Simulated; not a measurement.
**Scatterers in a linear C chain**

Aim: how strongly do single defects scatter electrons in this chain?

Main program and level: unnamed code; DFT PBE, plane waves, PAW; relaxation of a chain's period, in the first sound run; inputs show where later runs differ.

## (1) The structure

The cell holds 1 atom: 1 C. Cell: a = 7.500 Å, b = 7.500 Å, c = 1.414 Å, α = 90.0°, β = 90.0°, γ = 90.0°. Vacuum lies along a and b. The structure's axis is c.

## (2) Relaxing the period

Band widths follow the bond lengths, so the chain is relaxed first. The atoms and the third cell vector are free; the box across stays fixed as vacuum. Moments are seeded so that a magnetic state can form if it lies lower. A Fermi-Dirac smearing is set since the result may be a metal. The pressure printed is a third of the stress's trace over the whole box, vacuum included; only the stress along the axis is relaxed.

File input.yaml:

```yaml
crystal:
  lattice:
    - [7.5, 0.0, 0.0]
    - [0.0, 7.5, 0.0]
    - [0.0, 0.0, 1.4136]
  atoms:
    - { symbol: C, position: [0.5, 0.5, 0.0], spin: 0.3 }
magnetization:
  spin_polarized: true
kpoints:
  mp_grid: { grid: [1, 1, 57] }
scf:
  occupations: { method: fermi_dirac, width: 0.05 }
hamiltonian:
  xc: pbe
relax:
  cell: { fix: [a, b, alpha, beta, gamma] }
  max_steps: 60
```

Launch:

```sh
> dft run input.yaml --threads 4 --pin off --max-ram 8192MiB --backend cpu --events-out ev --progress --plain --runs-dir out
```

Numbers of over 12 decimals in the logs are rounded to 6 here.

Output:

```text
Engine: dft, aarch64-unknown-linux-gnu
Pseudopotentials: kind: paw
Pseudopotential: C, paw, valence charge 4, recommended cutoff 420 eV (normal), C.paw
Functional definition: PBE
  parameter kappa = 0.804
  parameter beta = 0.066725
  exchange = pbe_x(kappa = kappa, mu = beta*pi^2/3)
  correlation = pbe_c(beta = beta)
Crystal: 1 atoms, lattice volume = 79.515 Å³
Basis set: ecut = 420 eV, 1581 PW (Γ), exchange–correlation on 108×108×20 points (8 copies of the dense FFT grid, shifted against one another)
Bands: 7, of which v1, the nominal top of the filled ones, is band 2 counted from 1 (1 counted from 0)
Symmetry: 16 space group operations
Space group: P4/mmm (ITA 123), of the structure as read, at distance tolerance 4.3e-5 Å
Magnetic group: BNS 123.339 (UNI 999), of the structure as read, at distance tolerance 4.3e-5 Å
k-points: 29 of 57
Non-local potential: C, projectors of the file, l = 0: 2, l = 1: 2, l = 2: 1
PAW form: soft (Blöchl's): semilocal exchange-correlation on the pseudo side does not see the compensation charge
PAW one-centre angular grid: C, 110 points (default); XC on 64 Gauss nodes
Initial density: superposition of atomic densities (neutral atoms: chi_scale 0, normalization atom)
Starting moments: Σ|m| = 0.3 μB on 1 of 1 site
Initial wavefunctions: pseudopotential atomic-orbital guess
Functional: x = pbe(κ = 0.804, μ = 0.219515), c = pbe(β = 0.066725)
SCF iter   1: F=—  HF=-249.711465 eV  |F-HF|=—  |Δ(HF+E_count)|=         —  Δρ=2.01e-2 (↑1.34e-2 ↓2.01e-2)  dr2=7.48e-1  dr2_m=2.95e-2  M=0.041 μB ∫|m|=0.043 μB  β_m=0.30  ethr=3.10e-3  ⟨swp⟩=6.2  Hψ=3228  notcnv=0
preconditioner: auto → none  [insulator: Δε(μ)=0.434 eV  Ē_g=16.226 eV  σ=0.050 eV  W_gap=0.55  n_scr=8 (ndim 8)  ℏωp=7.2 eV  f_vac=0.680  D(μ)=0.41/eV (n_scr^D=4)  ε∞_Penn≈1.2]
SCF iter   2: F=—  HF=-249.503551 eV  |F-HF|=—  |Δ(HF+E_count)|=   2.08e-1  Δρ=1.22e-2 (↑8.33e-3 ↓1.22e-2)  dr2=2.18e-1  dr2_m=1.57e-2  M=0.036 μB ∫|m|=0.037 μB  β_m=0.30  ethr=3.10e-3  ⟨swp⟩=2.9  Hψ=1193  notcnv=0  defer=30
SCF iter   3: F=—  HF=-249.434977 eV  |F-HF|=—  |Δ(HF+E_count)|=   6.86e-2  Δρ=4.55e-3 (↑4.55e-3 ↓3.76e-3)  dr2=8.30e-3  dr2_m=7.98e-3  M=0.034 μB ∫|m|=0.035 μB  β_m=0.30  ethr=3.10e-3  ⟨swp⟩=2.1  Hψ=727  notcnv=0  defer=30
SCF iter   4: F=—  HF=-249.438199 eV  |F-HF|=—  |Δ(HF+E_count)|=   3.22e-3  Δρ=2.61e-3 (↑2.15e-3 ↓2.61e-3)  dr2=5.02e-4  dr2_m=4.05e-3  M=0.032 μB ∫|m|=0.033 μB  β_m=0.30  ethr=2.07e-4  ⟨swp⟩=2.7  Hψ=694  notcnv=0  defer=43
SCF iter   5: F=—  HF=-249.439758 eV  |F-HF|=—  |Δ(HF+E_count)|=   1.56e-3  Δρ=1.74e-3 (↑1.74e-3 ↓1.72e-3)  dr2=5.59e-6  dr2_m=2.18e-3  M=0.030 μB ∫|m|=0.030 μB  β_m=0.30  ethr=1.26e-5  ⟨swp⟩=2.6  Hψ=577  notcnv=0  defer=43
SCF iter   6: F=—  HF=-249.440697 eV  |F-HF|=—  |Δ(HF+E_count)|=   9.39e-4  Δρ=1.31e-3 (↑1.29e-3 ↓1.31e-3)  dr2=6.82e-7  dr2_m=1.23e-3  M=0.027 μB ∫|m|=0.027 μB  β_m=0.30  ethr=1.40e-7  ⟨swp⟩=2.2  Hψ=710  notcnv=0  defer=42
SCF iter   7: F=—  HF=-249.441223 eV  |F-HF|=—  |Δ(HF+E_count)|=   5.27e-4  Δρ=9.98e-4 (↑9.98e-4 ↓9.97e-4)  dr2=1.62e-9  dr2_m=7.25e-4  M=0.023 μB ∫|m|=0.023 μB  β_m=0.30  ethr=1.70e-8  ⟨swp⟩=2.2  Hψ=511  notcnv=0  defer=42
Mixer restart at iter 7: flushing history
spin-set hold released at iteration 7 (site moments contracting): the magnetisation degrees of freedom join the quasi-Newton model from the next iteration; the mixer history was flushed
SCF iter   8: F=—  HF=-249.441537 eV  |F-HF|=—  |Δ(HF+E_count)|=   3.14e-4  Δρ=7.80e-4 (↑7.80e-4 ↓7.80e-4)  dr2=9.77e-10  dr2_m=4.44e-4  M=0.020 μB ∫|m|=0.020 μB  β_m=0.60  ethr=4.06e-11  ⟨swp⟩=3.6  Hψ=679  notcnv=0  defer=42
SCF iter   9: F=—  HF=-249.442087 eV  |F-HF|=—  |Δ(HF+E_count)|=   5.49e-4  Δρ=1.73e-4 (↑1.73e-4 ↓1.73e-4)  dr2=1.52e-10  dr2_m=2.18e-5  M=0.006 μB ∫|m|=0.006 μB  β_m=0.82  ethr=2.44e-11  ⟨swp⟩=4.2  Hψ=749  notcnv=0  defer=42
SCF iter  10: F=—  HF=-249.442121 eV  |F-HF|=—  |Δ(HF+E_count)|=   3.42e-5  Δρ=3.46e-5 (↑3.45e-5 ↓3.46e-5)  dr2=1.79e-10  dr2_m=8.69e-7  M=0.001 μB ∫|m|=0.001 μB  β_m=0.91  ethr=3.80e-12  ⟨swp⟩=4.6  Hψ=781  notcnv=0  defer=42
SCF iter  11: F=—  HF=-249.442122 eV  |F-HF|=—  |Δ(HF+E_count)|=   1.49e-6  Δρ=3.13e-6 (↑3.13e-6 ↓2.80e-6)  dr2=1.87e-10  dr2_m=6.39e-9  M=-0.000 μB ∫|m|=0.000 μB  β_m=0.96  ethr=3.80e-12  ⟨swp⟩=4.6  Hψ=972  notcnv=0
SCF iter  12: F=—  HF=-249.442122 eV  |F-HF|=—  |Δ(HF+E_count)|=   8.73e-9  Δρ=4.54e-7 (↑4.54e-7 ↓2.68e-7)  dr2=1.49e-10  dr2_m=7.64e-11  M=0.000 μB ∫|m|=0.000 μB  β_m=0.79  ethr=3.80e-12  ⟨swp⟩=3.0  Hψ=799  notcnv=0
SCF iter  13: F=—  HF=-249.442122 eV  |F-HF|=—  |Δ(HF+E_count)|=  5.48e-11  Δρ=1.67e-7 (↑1.63e-7 ↓1.67e-7)  dr2=2.23e-14  dr2_m=1.99e-11  M=0.000 μB ∫|m|=0.000 μB  β_m=0.82  ethr=3.72e-12  ⟨swp⟩=2.0  Hψ=681  notcnv=0
SCF iter  14: F=-249.442122 eV  HF=-249.442122 eV  |F-HF|=1.14e-13  |Δ(HF+E_count)|=  4.10e-11  Δρ=1.78e-8 (↑1.78e-8 ↓1.70e-8)  dr2=6.87e-15  dr2_m=2.18e-13  M=0.000 μB ∫|m|=0.000 μB  ethr=1.00e-12  ⟨swp⟩=2.0  Hψ=677  notcnv=0
WARN: the starting moments were not kept: the SCF closed with an absolute magnetisation of 7.0e-7 μB, where they sum to 0.3 μB in size (1 site). That is at most 0.1 of that sum. Measured as dr2_m measures the in/out step, that magnetisation stands 2.4e-13 eV from none, at or under the dr2_threshold of 1.0e-7 eV: it is no larger than a step whose dr2_m would equal this threshold. The system may hold no moment; this SC [...]
SCF 1 converged in 14 iterations: F = -249.442122 eV  dr2 = 6.87e-15
  greatest PAW one-centre occupation: 0.628 electrons in one spin orbital (limit 2), on the C atom at site 0 (counted from 0), in its partial waves of l = 0
relax step   1: F+E_penalty+E_count = -249.44212248 eV  Δ(F+E_penalty+E_count) = +0.000e0 eV  max|allowed force component| = 0.000e0 eV/Å  Δτ_max = 0.0000 Å  P = -6.616 GPa  Ω = 79.515 Å³  fix = [a, b, alpha, beta, gamma]  reactions: a +0.018, b +0.018 GPa  (14 SCF iters, dr2 threshold 1.00e-7 eV, accepted)
Crystal: 1 atoms, lattice volume = 75.639 Å³
Basis set: ecut = 420 eV, 1501 PW (Γ), exchange–correlation on 108×108×20 points (8 copies of the dense FFT grid, shifted against one another)
Initial density: handed on by an earlier stage of this run
Starting moments: Σ|m| = 0.3 μB on 1 of 1 site; this step starts from the density that it was given
Initial wavefunctions: those handed on with the density
iter 1 solved again at ethr=1.73e-3 eV; its pass at ethr=3.10e-3 eV (dr2=6.93e-2 eV) is discarded
[...]
SCF iter   6: F=-249.958714 eV  HF=-249.958714 eV  |F-HF|=1.22e-8  |Δ(HF+E_count)|=   4.55e-7  Δρ=4.52e-6 (↑4.50e-6 ↓4.52e-6)  dr2=1.76e-9  dr2_m=1.19e-8  M=0.000 μB ∫|m|=0.000 μB  β_m=0.96  ethr=2.14e-10  ⟨swp⟩=4.3  Hψ=956  notcnv=0
iter 7 did not close the SCF: its close was put off for a magnetic moment that had not settled (scf_convergence_deferred on its scf_iter line)
SCF iter   7: F=-249.958714 eV  HF=-249.958714 eV  |F-HF|=1.73e-11  |Δ(HF+E_count)|=   2.41e-8  Δρ=3.48e-7 (↑3.48e-7 ↓3.05e-7)  dr2=7.00e-11  dr2_m=3.65e-11  M=0.000 μB ∫|m|=0.000 μB  β_m=0.93  ethr=4.40e-11  ⟨swp⟩=1.5  Hψ=1160  notcnv=0
SCF iter   8: F=-249.958714 eV  HF=-249.958714 eV  |F-HF|=5.12e-13  |Δ(HF+E_count)|=  5.72e-11  Δρ=3.46e-8 (↑3.46e-8 ↓2.84e-8)  dr2=3.75e-13  dr2_m=4.71e-13  M=0.000 μB ∫|m|=0.000 μB  ethr=1.75e-12  ⟨swp⟩=1.0  Hψ=1104  notcnv=0
the starting moments were not kept: the SCF closed with an absolute magnetisation of 4.9e-7 μB, where they sum to 0.3 μB in size (1 site). That is at most 0.1 of that sum. Measured as dr2_m measures the in/out step, that magnetisation stands 1.4e-13 eV from none, at or under the dr2_threshold of 1.0e-7 eV: it is no larger than a step whose dr2_m would equal this threshold.
SCF 3 converged in 8 iterations: F = -249.958714 eV  dr2 = 3.75e-13
  greatest PAW one-centre occupation: 0.697 electrons in one spin orbital (limit 2), on the C atom at site 0 (counted from 0), in its partial waves of l = 0
relax step   3: F+E_penalty+E_count = -249.95871386 eV  Δ(F+E_penalty+E_count) = -1.302e-1 eV  max|allowed force component| = 0.000e0 eV/Å  Δτ_max = 0.0000 Å  P = +0.530 GPa  Ω = 71.762 Å³  energy of the carried Pulay correction = +2.330e-3 eV  fix = [a, b, alpha, beta, gamma]  reactions: a +0.033, b +0.033 GPa  (8 SCF iters, dr2 threshold 1.00e-7 eV, accepted)
[...]
relax step   4: F+E_penalty+E_count = -249.96041454 eV  Δ(F+E_penalty+E_count) = -1.701e-3 eV  max|allowed force component| = 0.000e0 eV/Å  Δτ_max = 0.0000 Å  P = +0.009 GPa  Ω = 72.160 Å³  energy of the carried Pulay correction = +2.201e-3 eV  fix = [a, b, alpha, beta, gamma]  reactions: a +0.033, b +0.033 GPa  (7 SCF iters, dr2 threshold 1.00e-7 eV, accepted)
[...]
relax step   5: F+E_penalty+E_count = -249.95914738 eV  Δ(F+E_penalty+E_count) = +1.267e-3 eV  max|allowed force component| = 0.000e0 eV/Å  Δτ_max = 0.0000 Å  P = -0.015 GPa  Ω = 72.160 Å³  fix = [a, b, alpha, beta, gamma]  reactions: a +0.013, b +0.013 GPa  stress off target by 7.21e-2 GPa on what of the cell is left free  SCF on the basis re-selected at this cell (its energy is not comparable with the rows above)  (5 SCF iters)
[...]
relax step   6: F+E_penalty+E_count = -249.95915804 eV  Δ(F+E_penalty+E_count) = -1.065e-5 eV  max|allowed force component| = 0.000e0 eV/Å  Δτ_max = 0.0000 Å  P = +0.008 GPa  Ω = 72.141 Å³  energy of the carried Pulay correction = +6.447e-6 eV  fix = [a, b, alpha, beta, gamma]  reactions: a +0.013, b +0.013 GPa  (6 SCF iters, dr2 threshold 1.30e-8 eV, accepted)
iter 1 solved again at ethr=7.34e-8 eV; its pass at ethr=3.10e-3 eV (dr2=2.94e-6 eV) is discarded
SCF iter   1: F=—  HF=-249.959146 eV  |F-HF|=—  |Δ(HF+E_count)|=         —  Δρ=7.31e-7 (↑7.31e-7 ↓7.31e-7)  dr2=1.34e-10  dr2_m=2.74e-13  M=0.000 μB ∫|m|=0.000 μB  β_m=0.30  ethr=7.34e-8  ⟨swp⟩=3.3  Hψ=4434  notcnv=0
eigensolver tolerance schedule: the retry pair's looser diagonalisation over-reported the residual by 21861.63 of it (diagonalisation noise at 1.07 of the residual, at the tolerance the schedule requests for it); recorded, not acted on — ethr = c·dr2/N_el stays at c = 1.0e-1
preconditioner: auto → none  [insulator: Δε(μ)=0.742 eV  Ē_g=19.161 eV  σ=0.050 eV  W_gap=0.75  n_scr=12 (ndim 8)  ℏωp=8.7 eV  f_vac=0.734  D(μ)=0.53/eV (n_scr^D=4)  ε∞_Penn≈1.2]
SCF iter   2: F=—  HF=-249.959146 eV  |F-HF|=—  |Δ(HF+E_count)|=   2.72e-8  Δρ=4.96e-7 (↑4.95e-7 ↓4.96e-7)  dr2=6.30e-11  dr2_m=9.57e-14  M=0.000 μB ∫|m|=0.000 μB  β_m=0.58  ethr=3.36e-12  ⟨swp⟩=3.1  Hψ=625  notcnv=0
SCF iter   3: F=—  HF=-249.959146 eV  |F-HF|=—  |Δ(HF+E_count)|=  2.38e-10  Δρ=1.14e-7 (↑1.07e-7 ↓1.14e-7)  dr2=1.54e-11  dr2_m=5.39e-14  M=0.000 μB ∫|m|=0.000 μB  β_m=0.49  ethr=1.58e-12  ⟨swp⟩=2.3  Hψ=522  notcnv=0
SCF iter   4: F=-249.959146 eV  HF=-249.959146 eV  |F-HF|=1.82e-12  |Δ(HF+E_count)|=  3.33e-12  Δρ=4.51e-8 (↑3.69e-8 ↓4.51e-8)  dr2=3.86e-12  dr2_m=3.41e-14  M=0.000 μB ∫|m|=0.000 μB  ethr=1.00e-12  ⟨swp⟩=4.8  Hψ=1007  notcnv=0
the starting moments were not kept: the SCF closed with an absolute magnetisation of 1.8e-7 μB, where they sum to 0.3 μB in size (1 site). That is at most 0.1 of that sum. Measured as dr2_m measures the in/out step, that magnetisation stands 2.2e-14 eV from none, at or under the dr2_threshold of 1.0e-11 eV: it is no larger than a step whose dr2_m would equal this threshold.
SCF 7 converged in 4 iterations: F = -249.959146 eV  dr2 = 3.86e-12
relax step   7: F+E_penalty+E_count = -249.95914607 eV  Δ(F+E_penalty+E_count) = +1.196e-5 eV  max|allowed force component| = 0.000e0 eV/Å  Δτ_max = 0.0000 Å  P = +0.008 GPa  Ω = 72.141 Å³  fix = [a, b, alpha, beta, gamma]  reactions: a +0.013, b +0.013 GPa  stress off target by 1.21e-3 GPa on what of the cell is left free  SCF on the basis re-selected at this cell (its energy is not comparable with the rows above)  (4 SCF iters)
basis re-selected at this cell: Δ(F+E_penalty+E_count) = +1.196e-5 eV, ΔP = +0.000 GPa vs the last step (what re-selecting the basis moved, of the pressure what is left beyond the Pulay correction that the steps carried, after the strain that the cell walked since its last selection, with what the two solves' SCF thresholds leave and, on support functions, any second-order correction that the steps lacked; it is no measure of the basis error at this ecutwfc). This SCF's stress stands 1.21e-3 GPa from its target on what of the cell is left free (relax.cell.stress_tol is 5.00e-2 GPa) and its largest allowed force component is 0.00e0 eV/Å (relax.f_tol is 1.00e-2 eV/Å): [rest of the remark cut]
SCF converged after 4 iterations
Magnetization: 0.0000 μB (2.0000 up, 2.0000 down)
Absolute magnetization: 0.0000 μB (∫|ρ↑−ρ↓|, with the PAW one-centre terms)
Spin contamination: 0.0000 ħ² per cell (⟨S²⟩ above its minimum at these occupations)
Per-site moments (μB) at R_I (Å): [(6.321165474888179e-8, 0.529038)]
Free energy (F): -249.959146 eV
Harris-Foulkes:  -249.959146 eV  (|F-HF|=1.82e-12)
Internal energy: -249.955200 eV  (E = F + TS)
E sigma→0 (E₀):  -249.957173 eV
Entropy (-TS):   -0.003946 eV (-3.946 meV/atom)
Fermi energy:    -3.929300 eV
--- Per-component energies (eV) ---
  E_band       = -48.247190
  E_kinetic    = 88.451185
  E_local      = -462.316646  (includes V_loc(G=0)·N_el)
  E_nonlocal   = 27.911891
  E_hartree    = 181.071619
  E_xc         = -46.660843
  E_vxc        = -57.552397  (∫ρ·V_xc dr)
  E_paw        = -99.421736  (= ΣΔE_a)
  E_vpaw       = -6.884434  (= ΣTr[D̂ρ^β])
  E_aug_tail   = 0.000008  (compensation charges beyond the density's cutoff)
  E_ewald      = 61.009323
  E_smearing   = -0.003946  (= −TS)
  E_closure    = 0.000000  (closes the sum)
  Σ components = -249.959146   (vs F -249.959146, Δ=0.00e0)
--- Forces (eV/Å), atoms counted from 1 ---
  atom   1  C      0.00000000    -0.00000000     0.00000000
  max |Σ_I F_I| component: 1.10e-29 eV/Å
--- Stress (GPa, compression-positive) ---
        0.013066       0.000000       0.000000
        0.000000       0.013066       0.000000
        0.000000       0.000000      -0.001206
  P = ⅓ Tr σ = 0.0083 GPa (0.083 kbar)
--- Relaxed structure (5 steps of the walk, 5 accepted, 2 SCFs on fresh bases) ---
  F+E_penalty+E_count = -249.95914607 eV   max|allowed force component| = 0.000e0 eV/Å   (the final SCF, on the basis selected at the relaxed cell)
  cell:  # Å, volume = 72.1415 Å³
    - [7.5, 0.0, 0.0]
    - [0.0, 7.5, 0.0]
    - [0.0, 0.0, 1.282516]
  atoms:
    - { symbol: C, position: [0.5, 0.5, 0.0] }
```

Run time: 4.9 s. Hardware: 4 threads of Arm Neoverse V1, shared host; peak memory 0.31 GiB; 18 s of CPU time.

The steps of the relaxation:

```csv
step,energy less that of the first step (eV),largest force component (eV/Å),pressure (GPa),volume (Å³)
1,0.0000,0.0000,-6.62,79.52
2,-0.3864,0.0000,-3.76,75.64
3,-0.5166,0.0000,0.53,71.76
4,-0.5183,0.0000,0.01,72.16
5*,-0.5170,0.0000,-0.02,72.16
6,-0.5170,0.0000,0.01,72.14
7*,-0.5170,0.0000,0.01,72.14
```

Relaxation steps marked * repeat the geometry before them on a plane-wave basis chosen anew for their cell, so energy and pressure can jump there.

| cell as run | before | after | change |
| --- | --- | --- | --- |
| c (Å) | 1.414 | 1.283 | -9.3 % |

The relaxed structure:

```
C
1.0
     7.50000    0.00000    0.00000
     0.00000    7.50000    0.00000
     0.00000    0.00000    1.28252
C
1
Direct
  0.50000 0.50000 0.00000
```

Numbers from this step:

| Quantity | Value |
| --- | --- |
| energy at zero smearing | -249.9572 eV |
| cell length along the wire | 1.283 Å |

The cell's length comes to 1.283 Å with no moment.

## (3) The wire at its relaxed period

This step: DFT PBE, plane waves, PAW; channels and complex bands of a perfect chain.

At the relaxed period the Bloch states of the perfect chain are found at each energy: those that move forward count the open channels, and those that decay describe how a disturbance dies away inside the wire itself. An energy step of 0.035 eV is under the 0.039 eV that the program asks for its thermal average at 300 K.

File input.yaml:

```yaml
crystal:
  lattice:
    - [7.5, 0.0, 0.0]
    - [0.0, 7.5, 0.0]
    - [0.0, 0.0, 1.2825155507]
  atoms:
    - { symbol: C, position: [0.5, 0.5, 0.0] }
kpoints:
  mp_grid: { grid: [1, 1, 63] }
scf:
  occupations: { method: fermi_dirac, width: 0.05 }
hamiltonian:
  xc: pbe
output:
  transmission:
    e_range: [-2, 2]
    de: 0.035
    kmesh: [1, 1]
    reduced_basis: true
    leads: [[0, 0]]
```

Output:

```text
[...]
Crystal: 1 atoms, lattice volume = 72.141 Å³
Basis set: ecut = 420 eV, 1405 PW (Γ)
Bands: 6, of which v1, the nominal top of the filled ones, is band 2 counted from 1 (1 counted from 0)
Symmetry: 16 space group operations
[...]
k-points: 32 of 63
[...]
SCF iter   1: F=—  HF=-249.958402 eV  |F-HF|=—  |Δ(HF+E_count)|=         —  Δρ=3.15e-3  dr2=2.75e-3  ethr=1.77e-3  ⟨swp⟩=5.6  Hψ=1640  notcnv=0
[...]
SCF iter   6: F=-249.959571 eV  HF=-249.959571 eV  |F-HF|=7.53e-12  |Δ(HF+E_count)|=   2.72e-9  Δρ=1.62e-7  dr2=2.01e-11  ethr=7.36e-12  ⟨swp⟩=2.9  Hψ=792  notcnv=0
SCF 1 converged in 6 iterations: F = -249.959571 eV  dr2 = 2.01e-11
[...]
transmission: 2 of 12 steps passed
transmission: 4 of 12 steps passed
[...]
transmission: 12 of 12 steps passed
SCF converged after 6 iterations
Free energy (F): -249.959571 eV
[...]
Internal energy: -249.956000 eV  (E = F + TS)
E sigma→0 (E₀):  -249.957786 eV
Entropy (-TS):   -0.003571 eV (-3.571 meV/atom)
Fermi energy:    -3.691265 eV
[...]
--- Band table (eV; the first three rows and the last of 32) ---
[...]
--- Transmission ---
  basis      : 497 plane waves across, 2 finite elements along
  points     : 1, standing for a mesh of 1 x 1
  filling    : by the input's occupations and mesh, since the crystals that have channels conduct as metals do. If one of these is a semiconductor, that mesh has misplaced its level
  energies   : 115 from -2.000000 to 1.990000 eV about the Fermi level, 0.035000 eV apart; the leads are filled to 0.000000 eV, and channels, transmission and decay are at -0.005000 eV
  crystal 0  : C1, at the sites [0, 0], period 1.2825 Å: whole cells are its period
    offset         : up to 0.0000 Å between an atom of the period and one for which it stands
    filled         : 112.3 meV over the level at which it is neutral
    channels       : 2.000000e0 a spin
    conductance    : 2.7549e14 S/m² at 300 K; may be off by some 0.0 % by where its bands' edges are placed, 0.0 % from the distance to neutral
```

Elapsed: 3.6 s, on 4 threads; peak memory 0.33 GiB; 11 s of CPU time.

In the SCF lines HF is the Harris–Foulkes energy and dr2 the Hartree energy of the density residual, in eV; the loop may stop once dr2 is under the threshold and the program's other checks hold. Hψ counts applications of the Hamiltonian.

Numbers from this step:

| Property | Result |
| --- | --- |
| energy at zero smearing | -249.9578 eV |
| channels at the energy nearest the Fermi level, one spin | 2 |
| conductance of the lead as this run defines it | 2.000 G₀ |
| band gap | 0 eV |

The open channels of the lead, one spin stays at 2 for energy from -2 to 1.99 eV.

The slowest values at each energy, most degenerate partners merged, listed up to 1.5 1/Å. Table of Im kz of the slowest decaying states by energy, zero at the Fermi level:

| energy (eV) | decay 1 (Å⁻¹) | decay 2 (Å⁻¹) | decay 3 (Å⁻¹) | decay 4 (Å⁻¹) |
| --- | --- | --- | --- | --- |
| -2.000 | 0.866 | 1.27 | 1.47 | - |
| -1.790 | 0.867 | 1.25 | 1.45 | 1.50 |
| -1.615 | 0.868 | 1.23 | 1.43 | 1.48 |
| -1.405 | 0.869 | 1.20 | 1.41 | 1.46 |
| -1.195 | 0.870 | 1.18 | 1.39 | 1.44 |
| -0.985 | 0.870 | 1.16 | 1.37 | 1.42 |
| -0.810 | 0.869 | 1.14 | 1.36 | 1.41 |
| -0.600 | 0.868 | 1.11 | 1.33 | 1.39 |
| -0.390 | 0.867 | 1.09 | 1.31 | 1.37 |
| -0.215 | 0.865 | 1.06 | 1.30 | 1.35 |
| -0.005 | 0.863 | 1.04 | 1.27 | 1.33 |
| 0.205 | 0.860 | 1.01 | 1.25 | 1.31 |
| 0.415 | 0.857 | 0.980 | 1.23 | 1.29 |
| 0.590 | 0.854 | 0.955 | 1.21 | 1.27 |
| 0.800 | 0.850 | 0.925 | 1.19 | 1.25 |
| 1.010 | 0.846 | 0.894 | 1.17 | 1.22 |
| 1.185 | 0.841 | 0.867 | 1.15 | 1.20 |
| 1.395 | 0.834 | 0.836 | 1.12 | 1.18 |
| 1.605 | 0.799 | 0.830 | 1.10 | 1.16 |
| 1.815 | 0.762 | 0.824 | 1.07 | 1.13 |

By hand: the program gives 2.7549 × 10^14 S/m² over the cell's cross-section of 56.25 Å² = 5.625 × 10^-19 m², so one cell conducts 1.550 × 10^-4 S. Divided by G0 = 2e²/h = 7.748 × 10^-5 S this is 2.00 G0, a resistance of 6.45 kΩ.

At the computed energy nearest the Fermi level there are 2 channels a spin, and the thermal average gives 2.00 G₀.

[end of part 1 of 6]

[Logs are printed without paths, hosts, clocks, repeated set-up lines and the standing remarks that a program may print on its own settings, such as how far it seeks lower states.]

[Hosts, paths, dates, database ids (printed as entryN), source tags and the programs' standing remarks are cut or masked in the printed files.]
